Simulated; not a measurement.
# Stack of 1T-CdCl2 under 1T-PtTe2, shifted by two thirds of the diagonal in a perpendicular field, part 2 of 2

Aim: how the stack of 1T-CdCl2 under 1T-PtTe2, shifted by two thirds of the diagonal screens a field along its normal, and what the field does to its bands. A positive field points along +c.

Plane-wave DFT, PBE-D3(BJ), built-in PAW.

So far. Step 2 (Relaxation): The lattice constant a goes from 3.965 to 3.935 Å.

## Step 3: Single point, field 0, start network

A sawtooth potential applies the field, turning back in the middle of the vacuum. With the dipole correction the typed value is the field outside the slab. The induced dipole is small, so the SCF threshold is tight.

The cell differs from the one that the last finished run ended in (c 45.837 → 27.467 Å).

Contents of input.yaml:

```yaml
crystal:
  lattice:
    - [3.9353957168, 0.0, 0.0]
    - [-1.9676978584, 3.4081526647, 0.0]
    - [0.0, 0.0, 27.4667451492]
  atoms:
    - { symbol: Cl, position: [0.6666666667, 0.3333333333, 0.3276689666] }
    - { symbol: Cd, position: [0.0, 0.0, 0.3789858759] }
    - { symbol: Cl, position: [0.3333333333, 0.6666666667, 0.430312761] }
    - { symbol: Te, position: [0.3333333333, 0.6666666667, 0.5684203513] }
    - { symbol: Pt, position: [0.6666666667, 0.3333333333, 0.6203349817] }
    - { symbol: Te, position: [0.0, 0.0, 0.6723310334] }
kpoints:
  mp_grid: { grid: [12, 12, 1] }
  band_path:
    path: [[0, 0, 0], [0.5, 0, 0], [0.33333333, 0.33333333, 0], [0, 0, 0]]
    npoints: 16
hamiltonian:
  xc: pbe
  dispersion: d3bj
scf:
  occupations: { method: fermi_dirac, width: 0.02585 }
  convergence: { dr2_threshold: 1.0e-10 }
efield:
  axis: 3
  dipole_correction: true
  ramp_position: 0.97
  ramp_width: 0.06
  amplitude: 0
output:
  dos: { projected: true, e_range: [-6, 5] }
  write_potential: true
  write_density: true
  volumetric_format: npy
  elf: true
```

Command:

```console
$ dft run input.yaml --threads 2 --pin off --max-ram 4096MiB --backend cpu --events-out ev --progress --plain --runs-dir out
```

Numbers of over 12 decimals in the logs are rounded to 6 here.

Log:

```text
[...]
Crystal: 6 atoms, lattice volume = 368.396 Å³
Basis set: ecut = 420 eV, 7267 PW (Γ)
Bands: 51, of which v1, the nominal top of the filled ones, is band 42 counted from 1 (41 counted from 0)
Symmetry: 6 space group operations
[...]
k-points: 19 of 144 (time reversal used)
[...]
SCF iter   1: F=—  HF=-36902.468911 eV  |F-HF|=—  |Δ(HF+E_count)|=         —  Δρ=1.96e-3  dr2=5.23e-2  ethr=1.77e-3  p=0.082 e·Å  D=4.03e-2 V/Å  ΔV_dip=-1.11 eV  dr2_dipole=2.69e-2  V_vac-E_F(+/−)=4.30/5.41 eV  ⟨swp⟩=10.8  Hψ=4775  notcnv=0  defer=8
efield: sawtooth ramp at fractional position 0.9700 (set: `efield.ramp_position`, or a place that a band, a saddle search or an elastic batch's reference lends), width 0.0600; the density the first Hamiltonian is built on has a dipole p = 0.082 e·Å; the dipole correction subtracts the counter field D = 4.03e-2 V/Å, which shifts the + side's vacuum level by -1.11 eV against the − side's; the planar-averaged density in the ramp window peaks in size at 6.8e-6 e/Å³
[...]
SCF iter   2: F=—  HF=-36902.462435 eV  |F-HF|=—  |Δ(HF+E_count)|=   6.48e-3  Δρ=1.63e-3  dr2=8.53e-2  ethr=6.22e-5  p=0.013 e·Å  D=6.34e-3 V/Å  ΔV_dip=-0.17 eV  dr2_dipole=7.96e-3  V_vac-E_F(+/−)=4.47/4.64 eV  ⟨swp⟩=3.8  Hψ=1659  notcnv=0  defer=66
[...]
SCF iter  13: F=-36902.453648 eV  HF=-36902.453648 eV  |F-HF|=7.28e-12  |Δ(HF+E_count)|=  2.91e-11  Δρ=3.63e-8  dr2=5.70e-12  ethr=1.00e-12  p=0.003 e·Å  D=1.48e-3 V/Å  ΔV_dip=-0.04 eV  dr2_dipole=4.25e-14  V_vac-E_F(+/−)=4.32/4.36 eV  ⟨swp⟩=1.3  Hψ=1958  notcnv=0
SCF 1 converged in 13 iterations: F = -36902.453648 eV  dr2 = 5.70e-12
[...]
NSCF: frozen V_eff on 49 k-points
efield: sawtooth ramp at fractional position 0.9700 (kept from the solve that this one continues, or follows in the run), width 0.0600; the density the first Hamiltonian is built on has a dipole p = 0.003 e·Å; the dipole correction subtracts the counter field D = 1.48e-3 V/Å, which shifts the + side's vacuum level by -0.04 eV against the − side's; the planar-averaged density in the ramp window peaks in size at 5.8e-7 e/Å³
[...]
SCF converged after 13 iterations
Free energy (F): -36902.453648 eV
[...]
Internal energy: -36902.453647 eV  (E = F + TS)
E sigma→0 (E₀):  -36902.453648 eV
Entropy (-TS):   -0.000001 eV (-0.000 meV/atom)
Fermi energy:    1.645775 eV
Dipole field:    D = 0.001481 V/Å  (p = 0.003014 e·Å, saw-weighted, corrected)
Work function:   Φ+ = 4.3216 eV   Φ− = 4.3622 eV
Levels:          The Fermi level and band energies are counted from a zero that moves with the ramp; work functions are not
[...]
--- Band table (eV; the first three rows and the last of 19) ---
  k-point 0: bands = [... 38 lower, -0.7715, 0.4673, 1.3922, 1.3922, 1.8984, 3.7355, 3.7355, 4.1600, ... 5 higher]
  k-point 1: bands = [... 38 lower, -0.8932, 0.5928, 1.1053, 1.3307, 2.0725, 3.1648, 3.6077, 4.3810, ... 5 higher]
  k-point 2: bands = [... 38 lower, -1.2269, 0.5630, 0.8593, 1.0987, 2.2768, 2.4710, 3.3983, 4.8735, ... 5 higher]
  k-point 18: bands = [... 38 lower, -1.8795, -1.4105, -0.4032, -0.3761, 2.2777, 2.3031, 3.2674, 5.5091, ... 5 higher]
```

Run time: 40 s. Hardware: 2 threads of Arm Neoverse V2, shared host; peak memory 0.97 GiB; 80 s of CPU time.

The column dr2 measures how far the density is from self-consistency, as an energy; F and HF (Harris–Foulkes) agree once it is small.

This step gave:

- dipole along the normal: 0.003014 e·Å
- gap along the path: 0.5062 eV
- smallest direct gap along the path: 0.5062 eV
- step between the vacuum levels: -0.04066 eV
- ionisation energy, upper face: 4.575 eV
- electron affinity, upper face: 4.069 eV
- ionisation energy, lower face: 4.616 eV
- gap, the smaller of path and mesh: 0.5062 eV

Running mean over a fixed 2.7 Å (it still follows the layers) of the planar mean; the ramp of the sawtooth is left out. Table of electron's electrostatic potential energy less the Fermi level by z:

```csv
z (Å),electron's electrostatic potential energy less the Fermi level (eV)
4,4.36
5,4.36
6,4.35
7,3.91
8,0.700
9,-2.79
10,-5.32
11,-5.16
12,-2.19
13,1.07
14,1.98
15,-0.233
16,-5.24
17,-6.95
18,-5.52
19,-0.551
20,2.13
21,4.02
22,4.30
23,4.32
24,4.32
```

The density of states has structure finer than the step of the table below, so its rows give means over 0.25 eV, whole bins alone (the curve runs from -6 to 2.24 eV). Peaks (eV: height): -5.260: 15.2, -3.930: 19.4, -3.850: 21.5, -3.790: 37.6, -3.270: 25.8, 1.250: 16.3, 1.420: 14.1.

Density of states against energy, zero at the Fermi level of the run, which the smearing sets inside the gap; means over each step:

```csv
energy (eV),density of states (states/eV a cell)
-5.75,4.51
-5.50,8.33
-5.25,10.0
-5.00,8.21
-4.75,6.97
-4.50,6.35
-4.25,7.45
-4.00,11.1
-3.75,12.0
-3.50,1.71
-3.25,6.63
-3.00,2.52
-2.75,1.37
-2.50,1.01
-2.25,3.40
-2.00,3.24
-1.75,2.87
-1.50,2.28
-1.25,2.03
-1.00,2.77
-0.75,1.66
-0.50,0.957
-0.25,0.270
0.00,0
0.25,0.295
0.50,3.68
0.75,2.63
1.00,4.05
1.25,5.49
1.50,6.13
1.75,1.15
2.00,0.305
```

Projected DOS per atom over height of the atomic layer and energy from the Fermi level. Layers: Cl Cd Cl Te Pt Te from below.

Ten even steps from '_' (0.0 states/eV) to '@' (4.6 states/eV), each cell a mean:
```
____________
______..__..
..==..::..::
__..__......
______::..::
____________
____________
______..__..
______::__::
______..__..
______::..::
______::::--
________..__
________..__
______..%%..
..__..__::__
@@__@@__**__
--__--::**::
--__==__::..
==__==::++..
::__::::%%::
::__::__..__
```
Columns: height of the atomic layer (Å) from 9 to 18.5 (not evenly spaced); rows upwards: energy from the Fermi level (eV) from -5.96 to 2.23.

The electronic bands at the labelled points (eV, zero at the Fermi level of the run, which the smearing sets inside the gap):

| point | band 39 | band 40 | band 41 | band 42 | band 43 | band 44 | band 45 | band 46 |
| --- | --- | --- | --- | --- | --- | --- | --- | --- |
| Γ | -2.42 | -1.18 | -0.25 | -0.25 | 0.25 | 2.09 | 2.09 | 2.51 |
| halfway | -3.17 | -1.62 | -0.98 | -0.98 | 0.45 | 1.14 | 1.66 | 3.42 |
| M | -3.30 | -3.01 | -2.33 | -2.14 | 1.05 | 1.36 | 1.72 | 2.78 |
| halfway | -3.38 | -3.26 | -2.04 | -1.97 | 0.77 | 1.13 | 1.41 | 3.56 |
| K | -3.53 | -3.06 | -2.05 | -2.02 | 0.63 | 0.66 | 1.62 | 3.86 |
| halfway | -3.26 | -1.73 | -1.71 | -0.77 | 0.60 | 1.02 | 1.31 | 4.09 |
| Γ | -2.42 | -1.18 | -0.25 | -0.25 | 0.25 | 2.09 | 2.09 | 2.51 |

Valence density in the ca plane at fractional y = 0.000, with atoms of Cd and Te within 0.2 Å of it. It is the smooth field of the valence electrons, not physical close to the nuclei.

Ten steps, logarithmic in the rise over the least value, from '0' (0 e/Å³) to '9' (23 e/Å³), each cell a mean:
```
00000000001589851000000000000001247874210000
00000000001256521000000000000001124542100000
00000000001112111000000000011111122221000000
00000000111100011110000001112222111100000000
00000000111100011110000001122222211000000000
00000000111100011110000001122222211000000000
00000000011111111100000000111111111111000000
00000000001133311000000000000111123322100000
00000000001478641000000000000001236763100000
00000000002589852000000000000001258984210000
```
Columns run along c (16.0 Å, from fractional 0.21 to 0.79 of the cell), rows up along a (3.9 Å). Atoms in or near the plane, at fractional coordinates: Cd at (0.38, 0.00), Te at (0.67, 0.00).

Electrostatic potential energy in the ca plane at fractional y = 0.000, with atoms of Cd and Te within 0.2 Å of it. With pseudopotentials it is smooth inside the atoms' cores, unlike the true potential.

Ten even steps from '0' (-21 eV) to '9' (6 eV), each cell a mean:
```
99999999999999999999861000048999999999999986
99999999999999999999874000378999999999999987
99999999999999999999987655788999999998888888
99999999999999999999888888888899999987767777
99999999999999999998888888888899999987556666
99999999999999999998888888888899999987666767
99999999999999999999888777888999999998778888
99999999999999999999886312578999999999888988
99999999999999999999872000158999999999999987
99999999999999999999850000047999999999999986
```
Columns run along c (16.0 Å, from fractional 0.06 to 0.64 of the cell; values clipped at the 3rd and 97th percentile), rows up along a (3.9 Å). Atoms in or near the plane, at fractional coordinates: Cd at (0.38, 0.00).

ELF in the ca plane at fractional y = 0.000, with atoms of Cd and Te within 0.2 Å of it. It is the smooth field of the valence electrons, not physical close to the nuclei.

Values, 6 rows by 16 columns, each cell a mean:
```
0.05 0.28 0.56 0.15 0.03 0.01 0.05 0.07 0.15 0.37 0.22 0.74 0.54 0.08 0.00 0.00
0.33 0.20 0.18 0.27 0.23 0.04 0.33 0.41 0.28 0.44 0.53 0.61 0.25 0.02 0.00 0.00
0.67 0.47 0.13 0.63 0.51 0.08 0.59 0.59 0.40 0.30 0.24 0.10 0.02 0.00 0.00 0.00
0.61 0.40 0.12 0.55 0.46 0.07 0.54 0.57 0.38 0.33 0.36 0.23 0.05 0.00 0.00 0.00
0.20 0.18 0.27 0.18 0.14 0.02 0.21 0.29 0.23 0.45 0.49 0.71 0.36 0.04 0.00 0.00
0.04 0.33 0.67 0.17 0.02 0.01 0.02 0.04 0.13 0.32 0.15 0.73 0.58 0.10 0.00 0.00
```
Columns run along c (16.0 Å, from fractional 0.30 to 0.89 of the cell), rows up along a (3.9 Å). Atoms in or near the plane, at fractional coordinates: Cd at (0.38, 0.00), Te at (0.67, 0.00).

The gap is 0.51 eV, with the valence edge 4.58 eV and the conduction edge 4.07 eV under the upper vacuum level. Spin-orbit coupling, left out in this run, matters for the bands of elements this heavy.

## Step 4: Single point, field 0.1 V/Å

Edit input.yaml of step 3 so:

```diff
@@ -26,7 +26,6 @@
   dipole_correction: true
-  ramp_position: 0.97
-  ramp_width: 0.06
-  amplitude: 0
+  ramp_position: 0.9665
+  ramp_width: 0.0801
+  amplitude: 0.1
 output:
-  dos: { projected: true, e_range: [-6, 5] }
   write_potential: true
@@ -34,2 +33 @@
   volumetric_format: npy
-  elf: true
```

Log:

```text
[...]
Crystal: 6 atoms, lattice volume = 368.396 Å³
Basis set: ecut = 420 eV, 7267 PW (Γ)
Bands: 51, of which v1, the nominal top of the filled ones, is band 42 counted from 1 (41 counted from 0)
Symmetry: 6 space group operations
[...]
k-points: 19 of 144 (time reversal used)
[...]
k-point 0: bands = [... 38 lower, -0.6890, 0.5460, 1.4751, 1.4751, 1.8377, 3.8186, 3.8186, 4.0918, ... 5 higher]
  k-point 1: bands = [... 38 lower, -0.8108, 0.6728, 1.1875, 1.4137, 2.0118, 3.2479, 3.6908, 4.3113, ... 5 higher]
  k-point 2: bands = [... 38 lower, -1.1449, 0.6470, 0.9402, 1.1816, 2.3273, 2.4415, 3.4815, 4.7971, ... 5 higher]
  k-point 18: bands = [... 38 lower, -1.7966, -1.3274, -0.3169, -0.2973, 2.3588, 2.3882, 3.2048, 5.5877, ... 5 higher]
[key lines of the parts left out:]
SCF converged after 15 iterations
Free energy (F): -36902.457639 eV
Fermi energy:    1.668402 eV
Dipole field:    D = 0.037789 V/Å  (p = 0.076934 e·Å, saw-weighted, corrected)
```

Elapsed: 41 s, on 2 threads; peak memory 0.85 GiB.

The dipole is 0.0769 e·Å, 0.0739 e·Å from its value without field, and the gap 0.363 eV.

## Step 5: Single point, field -0.1 V/Å

Edit input.yaml of step 4 so:

```diff
@@ -28,3 +28,3 @@
   ramp_width: 0.0801
-  amplitude: 0.1
+  amplitude: -0.1
 output:
```

Log:

```text
[...]
Crystal: 6 atoms, lattice volume = 368.396 Å³
Basis set: ecut = 420 eV, 7267 PW (Γ)
Bands: 51, of which v1, the nominal top of the filled ones, is band 42 counted from 1 (41 counted from 0)
Symmetry: 6 space group operations
[...]
k-points: 19 of 144 (time reversal used)
[...]
k-point 0: bands = [... 38 lower, -0.8588, 0.3835, 1.3042, 1.3042, 1.9630, 3.6474, 3.6474, 4.2303, ... 5 higher]
  k-point 1: bands = [... 38 lower, -0.9803, 0.5075, 1.0182, 1.2428, 2.1374, 3.0768, 3.5196, 4.4524, ... 5 higher]
  k-point 2: bands = [... 38 lower, -1.3135, 0.4735, 0.7740, 1.0107, 2.1966, 2.5293, 3.3102, 4.9485, ... 5 higher]
  k-point 18: bands = [... 38 lower, -1.9672, -1.4982, -0.4945, -0.4593, 2.1916, 2.2131, 3.3341, 5.4245, ... 5 higher]
[key lines of the parts left out:]
SCF converged after 14 iterations
Free energy (F): -36902.457015 eV
Fermi energy:    1.564358 eV
Dipole field:    D = -0.034515 V/Å  (p = -0.070268 e·Å, saw-weighted, corrected)
```

Elapsed: 39 s, on 2 threads; peak memory 0.85 GiB.

The dipole is -0.0703 e·Å, -0.0733 e·Å from its value without field, and the gap 0.543 eV.

## Step 6: Response, atoms held

This step: plane-wave DFT, PBE-D3(BJ), built-in PAW; response to a field along the normal, atoms held.

The dipoles give the slope, and the difference of two potentials shows where the field is screened.

This step gave:

```
equivalent conductor thickness p/(ε₀AE) : 9.930 Å
distance between the outer atoms        : 9.467 Å
```

The dipole of the cell by applied field:

```csv
applied field (V/Å),dipole of the cell (e·Å)
-0.1000,-0.0703
0.0000,0.00301
0.1000,0.0769
```

Local field over the applied field, running mean. From the potentials at -0.1 and 0.1 V/Å; running mean over 2.8 Å. Local field over applied field against z:

| z (Å) | local field over applied field |
| --- | --- |
| 4.5 | 1.000 |
| 5.0 | 0.998 |
| 5.5 | 0.994 |
| 6.0 | 0.981 |
| 6.5 | 0.944 |
| 7.0 | 0.862 |
| 7.5 | 0.737 |
| 8.0 | 0.593 |
| 8.5 | 0.450 |
| 9.0 | 0.327 |
| 9.5 | 0.237 |
| 10.0 | 0.187 |
| 10.5 | 0.170 |
| 11.0 | 0.178 |
| 11.5 | 0.217 |
| 12.0 | 0.278 |
| 12.5 | 0.346 |
| 13.0 | 0.398 |
| 13.5 | 0.412 |
| 14.0 | 0.382 |
| 14.5 | 0.304 |
| 15.0 | 0.201 |
| 15.5 | 0.108 |
| 16.0 | 0.0453 |
| 16.5 | 0.0134 |
| 17.0 | 0.00278 |
| 17.5 | 0.0145 |
| 18.0 | 0.0481 |
| 18.5 | 0.121 |
| 19.0 | 0.240 |
| 19.5 | 0.392 |
| 20.0 | 0.552 |
| 20.5 | 0.706 |
| 21.0 | 0.837 |
| 21.5 | 0.922 |
| 22.0 | 0.966 |
| 22.5 | 0.986 |
| 23.0 | 0.995 |

Electrons, planar mean, per unit field. Table of induced electron density by z:

| z (Å) | induced electron density (e/Å³ per V/Å) |
| --- | --- |
| 4.5 | 1.2e-6 |
| 5.0 | 4.6e-6 |
| 5.5 | 1.7e-5 |
| 6.0 | 6.1e-5 |
| 6.5 | 2.1e-4 |
| 7.0 | 6.2e-4 |
| 7.5 | 0.00168 |
| 8.0 | 0.00321 |
| 8.5 | 0.00247 |
| 9.0 | 9.4e-4 |
| 9.5 | 8.2e-5 |
| 10.0 | -6.3e-4 |
| 10.5 | 2.7e-4 |
| 11.0 | 6.4e-4 |
| 11.5 | -7.9e-5 |
| 12.0 | -9.5e-4 |
| 12.5 | -0.00239 |
| 13.0 | -0.00154 |
| 13.5 | 2.7e-4 |
| 14.0 | 0.00175 |
| 14.5 | 0.00228 |
| 15.0 | 0.00111 |
| 15.5 | 8.6e-4 |
| 16.0 | 2.1e-4 |
| 16.5 | -1.6e-4 |
| 17.0 | 5.3e-5 |
| 17.5 | 1.2e-4 |
| 18.0 | -2.8e-4 |
| 18.5 | -8.4e-4 |
| 19.0 | -0.00119 |
| 19.5 | -0.00290 |
| 20.0 | -0.00288 |
| 20.5 | -0.00168 |
| 21.0 | -8.0e-4 |
| 21.5 | -3.5e-4 |
| 22.0 | -1.4e-4 |
| 22.5 | -5.6e-5 |
| 23.0 | -2.1e-5 |

The smaller of the gaps on the path and on the k-mesh, counted as 0 under 0.03 eV. The gap by applied field:

| applied field (V/Å) | gap (eV) |
| --- | --- |
| -0.1000 | 0.543 |
| 0.0000 | 0.506 |
| 0.1000 | 0.363 |

By hand: between -0.1 and 0.1 V/Å the dipole changes by 0.1472 e·Å, a slope of 0.7360 e·Å²/V. A perfect conductor of thickness t has p = ε₀AEt, so t = 180.95 × 0.7360 / 13.412 = 9.93 Å (e/ε₀ = 180.95 V·Å, A in Å²).

The induced dipole is that of a conductor 9.93 Å thick.

## Step 7: Results

| Item | Value |
| --- | --- |
| gap without field | 0.506 eV |
| ionisation energy, upper face | 4.58 eV |
| electron affinity, upper face | 4.07 eV |
| step between the vacuum levels | -0.0407 eV |
| equivalent conductor thickness, atoms held | 9.93 Å |

In words: The induced dipole equals that of a perfect conductor 9.93 Å thick, while the outer atoms lie 9.47 Å apart; an out-of-plane ε follows only once a thickness t is chosen, by 1 − 1/ε = 9.93 Å / t. The two faces differ: the vacuum level above lies 0.04 eV lower than the one below. The gap goes from 0.51 eV to 0.54 eV at -0.1 V/Å. With the field reversed the gap is 0.36 eV at 0.1 V/Å. Semilocal functionals give gaps that are too small, and excitons are not included. Spin-orbit coupling is left out, which matters for the bands of elements this heavy.

[Logs are printed without paths, hosts, clocks, repeated set-up lines and the standing remarks that a program may print on its own settings, such as how far it seeks lower states.]

[Hosts, paths, dates, database ids (printed as entryN), source tags and the programs' standing remarks are cut or masked in the printed files.]

[Maps of the electrostatic potential energy from the program leave out the sawtooth potential of an applied field or a dipole correction, so their vacuum need not be flat; planar profiles and work functions include it.]

[The density of states shown here was stored with 400 of the rows of the run's finer table, so its peaks can read low, often by over a quarter, or be missed, and its means over a window can be off by a tenth or more.]
